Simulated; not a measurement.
Entries from a set of simulations; values are calculated unless marked as measured.

```
! title: Al2GaP3 (Ga on 33 % of the Al sites, one arrangement): spectral function in the small cell's zone
! method: DFT, PBEsol, plane-wave PAW, default files, scalar-relativistic
! program: unnamed code
! settings of one run: cutoff 420 eV, 4×4×4 k-mesh, Fermi-Dirac occupations, smearing width 0.02 eV, photon energies (21.2, 40.8, 600, 1486.7, 5414.7) eV, gaussian fwhm 0.35 eV, lorentzian fwhm at zero 0.05 eV, lorentzian slope 0.08 eV per eV, sample temperature 20 K, light unpolarised, analyser angle 54.7 deg from the beam (unpolarised) or the polarisation (linear), emission gaussian fwhm 0.2 eV, DOS method Gaussian, spectral half width 0.05 eV, supercell matrix ([2, 0, -2], [0, -2, 0], [-1, 1, -2]), paw
! cost: 3 runs, 2.4 min in all on 8 threads of AMD EPYC 7B13 (Zen 3), shared host (the runs of this entry)
! notes: The structure was built from a prototype and need not be the compound’s stable phase. At 1486.7 eV the valence spectrum has its highest listed peaks within 13 eV at 1.8 eV (P 3p), 5.3 eV (mixed, P 3p leading) and 9.8 eV (P 3s), and the deeper Ga 3d line at 14.2 eV is higher still (without the spin–orbit splitting that a measurement shows). Semilocal Kohn–Sham gaps are too small.
! least gap of the main run, on its meshes and path: 1.45 eV
! valence top among the solved points: 0.00 eV, weight 0.98 at (0.00, 0.00, 0.00) of the small cell's zone
! conduction bottom among the solved points: 1.46 eV, weight 0.98 at (0.50, 0.50, 0.00) of the small cell's zone
! weight of the stored levels near the edges (6 eV each way at most) held by levels of under half a state: 33 %, in 10.8 levels a point
! strongest listed peak within 13 eV of the zero, at 1486.7 eV: 9.8 eV binding, mostly P 3s
! strongest listed peak within 13 eV of the zero, at 21.2 eV: 1.6 eV binding, mostly P 3p
CELL_PARAMETERS angstrom
-5.45081 0.00000 5.45081
-5.45081 0.00000 -5.45081
-2.72541 -8.17622 0.00000
ATOMIC_POSITIONS crystal
P 0.45836 0.20806 0.16663
P 0.29189 0.04163 0.83354
P 0.12460 0.87540 0.50000
P 0.45829 0.70878 0.16669
P 0.29122 0.54171 0.83331
P 0.12523 0.37456 0.49959
P 0.95834 0.20853 0.16643
P 0.79147 0.04166 0.83357
P 0.62544 0.87477 0.50041
P 0.95837 0.70811 0.16646
P 0.79194 0.54164 0.83337
P 0.62480 0.37520 0.50000
Al 0.33326 0.83352 0.66678
Al 0.16648 0.66674 0.33322
Ga 0.99995 0.49997 0.00003
Al 0.33315 0.33314 0.66677
Ga 0.16660 0.16654 0.33284
Al 0.00019 0.99981 0.00000
Ga 0.83346 0.83340 0.66716
Al 0.66686 0.66685 0.33323
Al 0.49980 0.50020 0.00000
Al 0.83348 0.33323 0.66646
Al 0.66677 0.16652 0.33354
Ga 0.50003 0.00005 0.99997
```

```
! title: Si7Ge (Si on 88 % of the Ge sites, one arrangement): unfolded bands
! method: DFT, r2SCAN, plane-wave PAW, default files, scalar-relativistic (and 1 further level or step)
! program: unnamed code
! settings of one run: cutoff 500 eV, 6×6×6 k-mesh, Fermi-Dirac occupations, smearing width 0.05 eV, photon energies (21.2, 40.8, 150, 1486.7, 5950) eV, gaussian fwhm 0.2 eV, lorentzian fwhm at zero 0.05 eV, sample temperature 77 K, light unpolarised, analyser angle 90 deg from the beam (unpolarised) or the polarisation (linear), emission gaussian fwhm 0.8 eV, DOS method Gaussian, spectral half width 0.2 eV, supercell matrix ([0, 1, -1], [0, 1, 1], [2, 0, 0]), paw
! cost: 3 runs, 2.5 min in all on 8 threads of AMD EPYC 7B13 (Zen 3), shared host (the runs of this entry)
! notes: The structure was built from a prototype and need not be the compound’s stable phase. At 1486.7 eV the valence spectrum has its highest listed peaks within 13 eV at 7.8 eV (Si 3s), 9.5 eV (Si 3s), 10.2 eV (Si 3s), 10.6 eV (Si 3s) and 11.1 eV (Si 3s), and the deeper Ge 3d line at 25.0 eV is higher still (without the spin–orbit splitting that a measurement shows). Semilocal Kohn–Sham gaps are too small.
! least gap of the main run, on its meshes and path: 0.50 eV
! valence top among the solved points: 0.00 eV, weight 0.98 at (0.00, 0.00, 0.00) of the small cell's zone
! conduction bottom among the solved points: 0.50 eV, weight 0.49 at (0.00, 0.50, 0.00) of the small cell's zone
! weight of the stored levels near the edges (6 eV each way at most) held by levels of under half a state: 14 %, in 6.8 levels a point
! strongest listed peak within 13 eV of the zero, at 1486.7 eV: 10.6 eV binding, mostly Si 3s
! strongest listed peak within 13 eV of the zero, at 21.2 eV: 2.1 eV binding, mostly Si 3p
CELL_PARAMETERS angstrom
-1.92605 3.33602 -6.36597
-1.92605 3.33602 6.36597
7.70420 0.00000 0.00000
ATOMIC_POSITIONS crystal
Si 0.86664 0.80274 0.16475
Si 0.36201 0.29811 0.16475
Ge 0.86824 0.80211 0.67036
Si 0.36478 0.30228 0.66706
Si 0.94813 0.38446 0.33259
Si 0.44483 0.88824 0.33306
Si 0.94850 0.38476 0.83384
Si 0.44908 0.88535 0.83384
Si 0.05092 0.61465 0.16616
Si 0.55150 0.11524 0.16616
Si 0.05517 0.61176 0.66694
Si 0.55187 0.11554 0.66741
Si 0.13522 0.19772 0.33294
Ge 0.63176 0.69789 0.32964
Si 0.13799 0.20189 0.83525
Si 0.63336 0.69726 0.83525
```

[Logs are printed without paths, hosts, clocks, repeated set-up lines and the standing remarks that a program may print on its own settings, such as how far it seeks lower states.]

[Hosts, paths, dates, database ids (printed as entryN), source tags and the programs' standing remarks are cut or masked in the printed files.]

[Maps of the electrostatic potential energy from the program leave out the sawtooth potential of an applied field or a dipole correction, so their vacuum need not be flat; work functions include it.]
